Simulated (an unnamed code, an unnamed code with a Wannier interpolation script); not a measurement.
# G0W0 band structure of K2NaScF6 (Fm-3m)

Aim: the G0W0 bands of K2NaScF6 (Fm-3m) along the symmetry lines, with the gap off the mesh.

Program: the unnamed code. Level of theory: LDA, Wannier functions and G0W0, plane waves, PAW. Results are calculated unless marked as measured.

## 1. The starting structure

The structure is cubic, space group Fm-3m (No. 225). The conventional cell has a = 8.472 Å, b = 8.472 Å, c = 8.472 Å, α = 90.00°, β = 90.00°, γ = 90.00°. K has 12 F at 3.00 Å nearest. Na has 6 F at 2.25 Å nearest. Nearest to Sc lie 6 F at 1.98 Å. Nearest to F lie 1 Sc at 1.98 Å and 1 Na at 2.25 Å and 4 K at 3.00 Å. Farther neighbours and most contacts between anions are not listed.

The cell and positions come from the Crystallography Open Database and are kept as given unless a step says otherwise. The default PAW set here is soft_2. Its files were made with PBE.

## 2. LDA bands

Levels along a band path, at the cheap level, show where the edges lie and whether the meshes to come will hold them.

This step: DFT, LDA, plane waves, PAW.

Input file input.yaml:

```yaml
crystal:
  lattice:
    - [0.0, 4.23585, 4.23585]
    - [4.23585, 0.0, 4.23585]
    - [4.23585, 4.23585, 0.0]
  atoms:
    - { symbol: K, position: [0.25, 0.25, 0.25] }
    - { symbol: K, position: [0.75, 0.75, 0.75] }
    - { symbol: Na, position: [0.5, 0.5, 0.5] }
    - { symbol: Sc, position: [0.0, 0.0, 0.0] }
    - { symbol: F, position: [0.7658, 0.2342, 0.2342] }
    - { symbol: F, position: [0.2342, 0.7658, 0.2342] }
    - { symbol: F, position: [0.2342, 0.7658, 0.7658] }
    - { symbol: F, position: [0.7658, 0.2342, 0.7658] }
    - { symbol: F, position: [0.2342, 0.2342, 0.7658] }
    - { symbol: F, position: [0.7658, 0.7658, 0.2342] }
kpoints:
  mp_grid: { grid: [4, 4, 4] }
  band_path:
    path:
      - [[0.0, 0.0, 0.0], [0.5, 0.0, 0.5], [0.625, 0.25, 0.625]]
      - [[0.375, 0.375, 0.75], [0.0, 0.0, 0.0], [0.5, 0.5, 0.5], [0.5, 0.25, 0.75], [0.5, 0.0, 0.5]]
    npoints: 10
hamiltonian:
  xc: lda
scf:
  occupations: { method: fermi_dirac, width: 0.02 }
  n_extra_bands: 80
output:
  eigenvalues: true
  fatbands: true
  write_density: true
  write_potential: true
  elf: true
  volumetric_format: npy
```

Launch:

```bash
$ dft run input.yaml --threads 4 --pin off --max-ram 18432MiB --backend cpu --events-out ev --progress --plain --runs-dir out
```

Numbers of over 12 decimals in the logs are rounded to 6 here.

What it wrote:

```text
scf.n_extra_bands = 80 over 40 filled bands (N_el = 80.0): the run solves 120 bands
Engine: dft, aarch64-unknown-linux-gnu
Pseudopotentials: kind: paw
Pseudopotential: K, paw, valence charge 9, recommended cutoff 420 eV (normal), K.paw
Pseudopotential: Na, paw, valence charge 9, recommended cutoff 420 eV (normal), Na.paw
Pseudopotential: Sc, paw, valence charge 11, recommended cutoff 420 eV (normal), Sc.paw
Pseudopotential: F, paw, valence charge 7, recommended cutoff 420 eV (normal), F.paw
Functional definition: SPW92
  exchange = slater_x
  correlation = pw_c
Crystal: 10 atoms, lattice volume = 152.003 Å³
Basis set: ecut = 420 eV, 2975 PW (Γ)
Bands: 120, of which v1, the nominal top of the filled ones, is band 40 counted from 1 (39 counted from 0)
Symmetry: 48 space group operations
Space group: Fm-3m (ITA 225), of the structure as read, at distance tolerance 5.3e-5 Å
k-points: 8 of 64
Non-local potential: K, projectors of the file, l = 0: 3, l = 1: 2, l = 2: 2
Non-local potential: Na, projectors of the file, l = 0: 3, l = 1: 2, l = 2: 1
Non-local potential: Sc, projectors of the file, l = 0: 3, l = 1: 2, l = 2: 3, l = 3: 1
Non-local potential: F, projectors of the file, l = 0: 2, l = 1: 2, l = 2: 1
PAW form: soft (Blöchl's): semilocal exchange-correlation on the pseudo side does not see the compensation charge
PAW frozen core: K, regenerated for the run's functional, and the local potential with it (the file was generated under x = pbe(κ = 0.804, μ = 0.219515), c = pbe(β = 0.066725))
PAW frozen core: Na, regenerated for the run's functional, and the local potential with it (the file was generated under x = pbe(κ = 0.804, μ = 0.219515), c = pbe(β = 0.066725))
PAW frozen core: Sc, regenerated for the run's functional, and the local potential with it (the file was generated under x = pbe(κ = 0.804, μ = 0.219515), c = pbe(β = 0.066725))
PAW frozen core: F, regenerated for the run's functional, and the local potential with it (the file was generated under x = pbe(κ = 0.804, μ = 0.219515), c = pbe(β = 0.066725))
PAW one-centre angular grid: K, 110 points (default); XC on 64 Gauss nodes
PAW one-centre angular grid: Na, 110 points (default); XC on 64 Gauss nodes
PAW one-centre angular grid: Sc, 590 points (default); XC on 64 Gauss nodes
PAW one-centre angular grid: F, 110 points (default); XC on 64 Gauss nodes
Initial density: superposition of atomic densities (neutral atoms: chi_scale 0, normalization atom), corrected by the library's trained network
Initial wavefunctions: pseudopotential atomic-orbital guess
Functional: x = slater, c = lda
SCF iter   1: F=—  HF=-11327.406480 eV  |F-HF|=—  |Δ(HF+E_count)|=         —  Δρ=1.81e-2  dr2=3.63e-1  ethr=1.77e-3  ⟨swp⟩=5.5  Hψ=4551  notcnv=0  defer=298
preconditioner: auto → Resta (q_TF=auto, 2.451 Å⁻¹)  ε∞=1.7  [insulator: Δε(μ)=6.362 eV  Ē_g=31.949 eV  σ=0.020 eV  W_gap=1.00  n_scr=26 (ndim 8)  ℏωp=26.3 eV  f_vac=0.102  D(μ)=0.00/eV (n_scr^D=0)  ε∞_Penn≈1.7]
SCF iter   2: F=—  HF=-11327.316862 eV  |F-HF|=—  |Δ(HF+E_count)|=   8.96e-2  Δρ=8.20e-3  dr2=5.07e-2  ethr=4.53e-4  ⟨swp⟩=2.8  Hψ=1361  notcnv=0  defer=599
SCF iter   3: F=—  HF=-11327.302025 eV  |F-HF|=—  |Δ(HF+E_count)|=   1.48e-2  Δρ=2.05e-3  dr2=3.57e-3  ethr=6.34e-5  ⟨swp⟩=2.1  Hψ=616  notcnv=0  defer=602
SCF iter   4: F=—  HF=-11327.300912 eV  |F-HF|=—  |Δ(HF+E_count)|=   1.11e-3  Δρ=4.55e-4  dr2=1.62e-4  ethr=4.47e-6  ⟨swp⟩=3.0  Hψ=690  notcnv=0  defer=602
SCF iter   5: F=—  HF=-11327.300889 eV  |F-HF|=—  |Δ(HF+E_count)|=   2.29e-5  Δρ=4.02e-5  dr2=1.54e-6  ethr=2.03e-7  ⟨swp⟩=2.0  Hψ=674  notcnv=0  defer=602
SCF iter   6: F=—  HF=-11327.301020 eV  |F-HF|=—  |Δ(HF+E_count)|=   1.31e-4  Δρ=1.11e-5  dr2=8.34e-8  ethr=1.25e-10  ⟨swp⟩=10.5  Hψ=5849  notcnv=0
SCF iter   7: F=-11327.301020 eV  HF=-11327.301020 eV  |F-HF|=6.08e-10  |Δ(HF+E_count)|=   7.25e-8  Δρ=2.01e-6  dr2=3.94e-9  ethr=1.04e-10  ⟨swp⟩=1.0  Hψ=1610  notcnv=0
SCF 1 converged in 7 iterations: F = -11327.301020 eV  dr2 = 3.94e-9
[...]
NSCF: frozen V_eff on 62 k-points
SCF converged after 7 iterations
Free energy (F): -11327.301020 eV
Harris-Foulkes:  -11327.301020 eV  (|F-HF|=6.08e-10)
Internal energy: -11327.301020 eV  (E = F + TS)
E sigma→0 (E₀):  -11327.301020 eV
Fermi energy:    4.515429 eV
--- Per-component energies (eV) ---
  E_band       = -818.279613
  E_kinetic    = 2124.025594
  E_local      = -6989.497882  (includes V_loc(G=0)·N_el)
  E_nonlocal   = 682.455346
  E_hartree    = 2548.597200
  E_xc         = -878.577291
  E_vxc        = -1115.500792  (∫ρ·V_xc dr)
  E_paw        = -3762.864556  (= ΣΔE_a)
  E_vpaw       = -616.969696  (= ΣTr[D̂ρ^β])
  E_aug_tail   = 0.011889  (compensation charges beyond the density's cutoff)
  E_ewald      = -5053.091643
  E_core_change = 1.640323  (= ΣΔE_core)
  E_smearing   = -0.000000  (= −TS)
  E_closure    = -0.000000  (closes the sum)
  Σ components = -11327.301020   (vs F -11327.301020, Δ=0.00e0)
--- Band table (eV; the first three rows and the last of 8) ---
  k-point 0: bands = [... 36 lower, 0.9257, 1.1763, 1.1763, 1.1763, 7.8098, 8.5602, 8.5602, 8.5602, ... 76 higher]
  k-point 1: bands = [... 36 lower, 0.8811, 1.0704, 1.0704, 1.1131, 8.4513, 8.6074, 8.6074, 8.6109, ... 76 higher]
  k-point 2: bands = [... 36 lower, 0.8463, 0.9401, 0.9401, 1.0222, 8.6354, 8.6504, 8.6504, 9.9161, ... 76 higher]
  k-point 7: bands = [... 36 lower, 0.6688, 0.7228, 0.9995, 0.9995, 8.6736, 8.6736, 8.7283, 10.1993, ... 76 higher]
```

Run time: 18 s. Hardware: 4 threads of Arm Neoverse V1, shared host; peak memory 0.91 GiB.

This step gave:

* filled bands: 40
* gap: 6.634 eV
* valence top at: Γ
* conduction bottom at: Γ
* least direct gap: 6.634 eV

The gap is direct, at Γ.

The electronic bands at the labelled points (eV, zero at the top of the highest nominally filled band):

```
    point  band 37  band 38  band 39  band 40  band 41  band 42  band 43  band 44
        Γ    -0.25     0.00     0.00     0.00     6.63     7.38     7.38     7.38
  halfway    -0.34    -0.18    -0.18    -0.01     7.42     7.46     7.46     7.47
        X    -0.45    -0.36    -0.36    -0.01     7.45     7.55     7.55     8.83
  halfway    -0.42    -0.41    -0.36    -0.03     7.45     7.55     7.55     8.88
        U    -0.36    -0.36    -0.33    -0.09     7.47     7.53     7.54     8.98
jump to K    -0.36    -0.36    -0.33    -0.09     7.47     7.53     7.54     8.98
  halfway    -0.31    -0.17    -0.13    -0.08     7.44     7.44     7.45     7.58
        Γ    -0.25     0.00     0.00     0.00     6.63     7.38     7.38     7.38
  halfway    -0.30    -0.11    -0.11    -0.06     7.28     7.43     7.43     7.43
        L    -0.33    -0.24    -0.24    -0.15     7.46     7.47     7.47     8.74
  halfway    -0.39    -0.30    -0.20    -0.17     7.48     7.49     7.51     8.89
        W    -0.51    -0.45    -0.18    -0.18     7.50     7.50     7.55     9.02
  halfway    -0.42    -0.41    -0.34    -0.06     7.46     7.54     7.55     8.92
        X    -0.45    -0.36    -0.36    -0.01     7.45     7.55     7.55     8.83
```

ELF in the ac plane of the conventional cell at fractional y = 0.000, with atoms of Na and Sc and F within 0.2 Å of it. It is the smooth field of the valence electrons, not physical close to the nuclei.

Values, 13 rows by 16 columns, each cell a mean:
```
0.58 0.39 0.46 0.74 0.77 0.49 0.14 0.48 0.50 0.26 0.28 0.75 0.74 0.64 0.27 0.59
0.39 0.20 0.14 0.39 0.40 0.13 0.06 0.18 0.20 0.10 0.08 0.33 0.43 0.21 0.13 0.35
0.69 0.68 0.20 0.03 0.02 0.06 0.47 0.74 0.75 0.60 0.16 0.02 0.02 0.09 0.55 0.74
0.75 0.68 0.20 0.01 0.01 0.11 0.60 0.73 0.67 0.72 0.23 0.02 0.01 0.09 0.55 0.76
0.32 0.18 0.05 0.20 0.28 0.13 0.22 0.47 0.50 0.31 0.10 0.24 0.26 0.08 0.13 0.30
0.43 0.19 0.23 0.71 0.75 0.58 0.19 0.54 0.56 0.30 0.40 0.74 0.75 0.43 0.09 0.41
0.42 0.35 0.33 0.77 0.64 0.68 0.36 0.55 0.41 0.51 0.52 0.67 0.73 0.55 0.20 0.50
0.32 0.10 0.18 0.61 0.70 0.46 0.13 0.41 0.46 0.19 0.31 0.67 0.68 0.32 0.06 0.28
0.51 0.33 0.07 0.10 0.14 0.07 0.33 0.62 0.63 0.47 0.11 0.12 0.13 0.04 0.22 0.48
0.70 0.72 0.24 0.01 0.01 0.12 0.62 0.73 0.67 0.73 0.25 0.01 0.01 0.11 0.60 0.75
0.71 0.59 0.14 0.05 0.06 0.05 0.35 0.64 0.67 0.47 0.10 0.04 0.07 0.08 0.45 0.71
0.38 0.16 0.21 0.55 0.56 0.24 0.04 0.17 0.21 0.07 0.11 0.49 0.59 0.35 0.11 0.33
0.48 0.47 0.50 0.70 0.74 0.53 0.17 0.52 0.46 0.32 0.31 0.77 0.68 0.67 0.33 0.60
```
Columns run along a (8.5 Å), rows up along c (8.5 Å), edges of the conventional cell, whose origin can differ from the input's. Atoms in or near the plane, at fractional coordinates: Na at (0.50, 0.00), Na at (0.00, 0.50), Sc at (0.00, 0.00), Sc at (0.50, 0.50), F at (0.23, 0.00), F at (0.73, 0.50), F at (0.77, 0.00), F at (0.27, 0.50), F at (0.00, 0.23), F at (0.50, 0.73), F at (0.50, 0.27), F at (0.00, 0.77).

Valence density in the ac plane of the conventional cell at fractional y = 0.000, with atoms of Na and Sc and F within 0.2 Å of it. It is the smooth field of the valence electrons, not physical close to the nuclei.

Values in e/Å³, 13 rows by 16 columns, each cell a mean:
```
 5  1  1  5  4  0  0  5  7  1  0  2  5  2  1  4
 1  0  0  0  0  0  0  0  0  0  0  0  0  0  0  1
 7  1  0  0  0  0  0  2  3  1  0  0  0  0  0  5
 5  1  0  0  0  0  1  6  9  1  0  0  0  0  0  4
 0  0  0  0  0  0  0  1  1  0  0  0  0  0  0  0
 4  0  0  1  3  1  0  2  3  1  1  3  2  0  0  2
13  1  0  4 10  3  1  5  7  2  1  8  7  1  0  9
 1  0  0  1  1  1  0  1  2  0  0  1  1  0  0  1
 1  0  0  0  0  0  0  2  3  1  0  0  0  0  0  1
 8  1  0  0  0  0  1  6  9  1  0  0  0  0  0  5
 5  1  0  0  0  0  0  1  2  0  0  0  0  0  0  3
 1  0  0  1  0  0  0  0  0  0  0  0  1  0  0  1
 6  2  1  7  6  1  0  7 11  1  0  3  8  2  1  5
```
Columns run along a (8.5 Å), rows up along c (8.5 Å), edges of the conventional cell, whose origin can differ from the input's. Atoms in or near the plane, at fractional coordinates: Na at (0.50, 0.00), Na at (0.00, 0.50), Sc at (0.00, 0.00), Sc at (0.50, 0.50), F at (0.23, 0.00), F at (0.73, 0.50), F at (0.77, 0.00), F at (0.27, 0.50), F at (0.00, 0.23), F at (0.50, 0.73), F at (0.50, 0.27), F at (0.00, 0.77).

## 3. Wannier functions (F:2p K:4s Sc:3d) on 8×8×8

Localised functions give a small Hamiltonian that interpolates between mesh points at no cost.

This step: maximally localised Wannier functions, LDA, plane waves, PAW.

input.yaml, the sections that differ from step 2:

```yaml
kpoints:
  mp_grid: { grid: [4, 4, 4] }
scf:
  occupations: { method: fixed }
  n_extra_bands: 80
output:
  wannier:
    kmesh: [8, 8, 8]
    projections:
      - { species: F, l: p, shell: 2 }
      - { species: K, l: s, shell: 4 }
      - { species: Sc, l: d, shell: 3 }
    minimise: true
    write_hr: true
    seedname: w
    conv_tol: 1.0e-07
    max_iter: 4000
    disentanglement:
      window: [-1.3, 19.16]
      frozen_window: [-1.3, 10.81]
      conv_tol: 1.0e-08
# crystal, hamiltonian: as in step 2
```

What it wrote:

```text
[...]
Crystal: 10 atoms, lattice volume = 152.003 Å³
Basis set: ecut = 420 eV, 2975 PW (Γ)
Bands: 120, of which v1, the nominal top of the filled ones, is band 40 counted from 1 (39 counted from 0)
Symmetry: 48 space group operations
[...]
k-points: 8 of 64
[...]
SCF iter   1: F=—  HF=-11327.406501 eV  |F-HF|=—  |Δ(HF+E_count)|=         —  Δρ=1.82e-2  dr2=3.65e-1  ethr=1.77e-3  ⟨swp⟩=4.1  Hψ=3441  notcnv=0  defer=611
[...]
SCF iter   7: F=-11327.301020 eV  HF=-11327.301020 eV  |F-HF|=3.75e-10  |Δ(HF+E_count)|=   7.81e-8  Δρ=7.11e-7  dr2=4.43e-10  ethr=7.58e-11  ⟨swp⟩=1.1  Hψ=1677  notcnv=0
SCF 1 converged in 7 iterations: F = -11327.301020 eV  dr2 = 4.43e-10
[...]
NSCF: frozen V_eff on 32 k-points
the Wannier pass solved 32 of the 512 points of its mesh, and has the states at the others by symmetry: states obtained by the crystal's operations at points that were solved too leave a residual of 6.43e-13 eV (read by the count's bands and the next), within 5.56e-6 eV
SCF converged after 7 iterations
Free energy (F): -11327.301020 eV
[...]
Internal energy: -11327.301020 eV  (E = F + TS)
E sigma→0 (E₀):  -11327.301020 eV
Fermi energy:    1.176247 eV
[...]
--- Band table (eV; the first three rows and the last of 8) ---
  k-point 0: bands = [... 36 lower, 0.9257, 1.1762, 1.1762, 1.1762, 7.8098, 8.5601, 8.5601, 8.5601, ... 76 higher]
  k-point 1: bands = [... 36 lower, 0.8811, 1.0703, 1.0703, 1.1131, 8.4513, 8.6073, 8.6073, 8.6109, ... 76 higher]
  k-point 2: bands = [... 36 lower, 0.8463, 0.9401, 0.9401, 1.0222, 8.6354, 8.6504, 8.6504, 9.9161, ... 76 higher]
  k-point 7: bands = [... 36 lower, 0.6688, 0.7228, 0.9995, 0.9995, 8.6735, 8.6735, 8.7283, 10.1992, ... 76 higher]
Wannier search: line search 1 of at most 4000: gauge-dependent spread (as the search counts it) 4.9479760 Å², largest recent change 2.2e0 Å² and fall left 5.0e-3 Å² against conv_tol 1.0e-7 Å², 0 stops escaped
```

Run time: 62 s. Hardware: 4 threads; peak memory 3.8 GiB.

Numbers from this step:

```yaml
gauge_invariant_spread: 38.55 Å²
diagonal_spread: 0.09023 Å²
off_diagonal_spread: 4.805 Å²
total_spread: 43.45 Å²
least_projectability: 0.2599
localisation_steps: 32
disentanglement_steps: 96
r_m_s_interpolation_error: 0.002209 eV
r_m_s_error_near_the_gap: 0.002269 eV
```

Near the gap the model misses directly solved bands by 2.3 meV r.m.s. and by 50 meV at most in the window tested. This tests the starting bands, not the corrections carried with them.

Wannier functions, by row:

```
function  x (Å)  y (Å)  z (Å)  spread (Å²)  nearest atom  distance (Å)
       1  1.987  4.265  4.241        0.714            F5          0.03
       2  1.986  4.218  4.258        0.703            F5         0.029
       3  1.987  4.224  4.209         0.71            F5          0.03
       4  4.216  1.986  4.215        0.703            F6         0.029
       5  4.265  1.987  4.228        0.713            F6          0.03
       6  4.227  1.987  4.264        0.712            F6          0.03
       7  6.485  4.256  4.257        0.703            F7         0.029
       8  6.484  4.207  4.243        0.713            F7          0.03
       9  6.485  4.245  4.208        0.712            F7          0.03
      10  4.263  6.485  4.225         0.71            F8          0.03
      11  4.214  6.485  4.217        0.703            F8         0.029
      12   4.23  6.484  4.265        0.714            F8          0.03
      13  4.241  4.206  1.987        0.714            F9          0.03
      14  4.258  4.254  1.986        0.703            F9         0.029
      15  4.209  4.248  1.987         0.71            F9          0.03
      16  4.264  4.244  6.485        0.712           F10          0.03
      17  4.228  4.207  6.485        0.712           F10          0.03
      18  4.216  4.256  6.485        0.703           F10         0.029
      19  2.118  2.118  2.118        8.055            K1             0
      20  6.354  6.354  6.354        8.055            K2             0
      21      0      0      0        5.608           Sc4             0
      22      0      0      0        1.118           Sc4             0
      23      0      0      0        1.118           Sc4             0
      24      0      0      0        5.608           Sc4             0
      25      0      0      0        1.118           Sc4             0
```

Frozen up to 9.63 eV; above it the model need not follow the bands. The electronic bands at the labelled points (eV, zero at the valence-band top):

```
    point  band 37  band 38  band 39  band 40  band 41  band 42  band 43  band 44
        Γ    -0.25     0.00     0.00     0.00     6.63     7.38     7.38     7.38
  halfway    -0.34    -0.18    -0.18    -0.01     7.42     7.46     7.46     7.47
        X    -0.45    -0.36    -0.36    -0.01     7.45     7.55     7.55     8.83
  halfway    -0.41    -0.41    -0.36    -0.03     7.45     7.55     7.55     8.87
        U    -0.36    -0.36    -0.33    -0.09     7.47     7.53     7.54     8.98
jump to K    -0.36    -0.36    -0.33    -0.09     7.47     7.53     7.54     8.98
  halfway    -0.31    -0.17    -0.13    -0.08     7.44     7.44     7.45     7.58
        Γ    -0.25     0.00     0.00     0.00     6.63     7.38     7.38     7.38
  halfway    -0.30    -0.11    -0.11    -0.06     7.28     7.43     7.43     7.43
        L    -0.33    -0.24    -0.24    -0.15     7.46     7.47     7.47     8.74
  halfway    -0.39    -0.30    -0.20    -0.17     7.48     7.49     7.51     8.89
        W    -0.51    -0.45    -0.18    -0.18     7.50     7.50     7.55     9.02
  halfway    -0.42    -0.41    -0.34    -0.06     7.46     7.54     7.55     8.92
        X    -0.45    -0.36    -0.36    -0.01     7.45     7.55     7.55     8.83
```

The same for Kohn-Sham, solved directly:

```
point  band 37  band 38  band 39  band 40  band 41  band 42  band 43  band 44
    Γ    -0.25     0.00     0.00     0.00     6.63     7.38     7.38     7.38
    X    -0.45    -0.36    -0.36    -0.01     7.45     7.55     7.55     8.83
    U    -0.36    -0.36    -0.33    -0.09     7.47     7.53     7.54     8.98
    K    -0.36    -0.36    -0.33    -0.09     7.47     7.53     7.54     8.98
    Γ    -0.25     0.00     0.00     0.00     6.63     7.38     7.38     7.38
    L    -0.33    -0.24    -0.24    -0.15     7.46     7.47     7.47     8.74
    W    -0.51    -0.45    -0.18    -0.18     7.50     7.50     7.55     9.02
    X    -0.45    -0.36    -0.36    -0.01     7.45     7.55     7.55     8.83
```

(Continued in part 2 of 2.)

[Paths, hosts, dates, memory and timing lines, banners, echoed tables and standing remarks are left out of the program output.]

[Logs are printed without paths, hosts, clocks, repeated set-up lines and the standing remarks that a program may print on its own settings, such as how far it seeks lower states.]

[Runs of the session that timed out or met a known fault of the program may be left out.]

[Hosts, paths, dates, database ids (printed as entryN), source tags and the programs' standing remarks are cut or masked in the printed files.]
